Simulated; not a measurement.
In doubt: masses and optical values from hybrid runs of this build are listed as unsure (in some of the runs), which bears on the screening that GW takes from such a start.

Two G0W0 runs on TeWSe (2H monolayer (Janus)).

The cell holds 3 atoms: 1 W, 1 Se and 1 Te. Its edges and angles: a = 3.381 Å, b = 3.381 Å, c = 30.200 Å, α = 90.0°, β = 90.0°, γ = 120.0°. Vacuum lies along c.

```xyz
3
Lattice="3.3814 0.0000 0.0000 -1.6907 2.9284 0.0000 0.0000 0.0000 30.2000" Properties=species:S:1:pos:R:3
W     0.0000    1.9523   15.2251
Se    1.6907    0.9761   16.8432
Te    1.6907    0.9761   13.3568
```

The structure was relaxed with PBEsol. The runs that relaxed it are not among those shown. Spin-orbit coupling is left out unless a run names it.

The first (start HSE06, 6×6×1 mesh, 269 empty bands, screening to 54 eV, PAW set soft_1 files; 4 threads of Arm Neoverse V1, shared host) gave, on its mesh: starting gap 1.96 eV, G0W0 gap 2.34 eV, mean of 1 + 4πα/V (set by the cell height) 2.93, 5.5 min.

The second changes start from HSE06 to PBEsol and mesh from 6×6×1 to 9×9×1. What does it give?

It gave: starting gap 1.50 eV, G0W0 gap 2.16 eV, mean of 1 + 4πα/V (set by the cell height) 3.41, 6.3 min. The G0W0 gap moves by −0.18 eV, −0.47 eV from the start and +0.28 eV from the correction.

Limits: not at the basis limit; coarse mesh for a sheet; no spin-orbit coupling.

[Paths, hosts, dates, memory and timing lines, banners, echoed tables and standing remarks are left out of the program output.]

[Logs are printed without paths, hosts, clocks, repeated set-up lines and the standing remarks that a program may print on its own settings, such as how far it seeks lower states.]

[Runs of the session that timed out or met a known fault of the program may be left out.]

[Cells called generated may have been cut or substituted from an entry of the Crystallography Open Database or the Materials Project.]

[Hosts, paths, dates, database ids (printed as entryN), source tags and the programs' standing remarks are cut or masked in the printed files.]
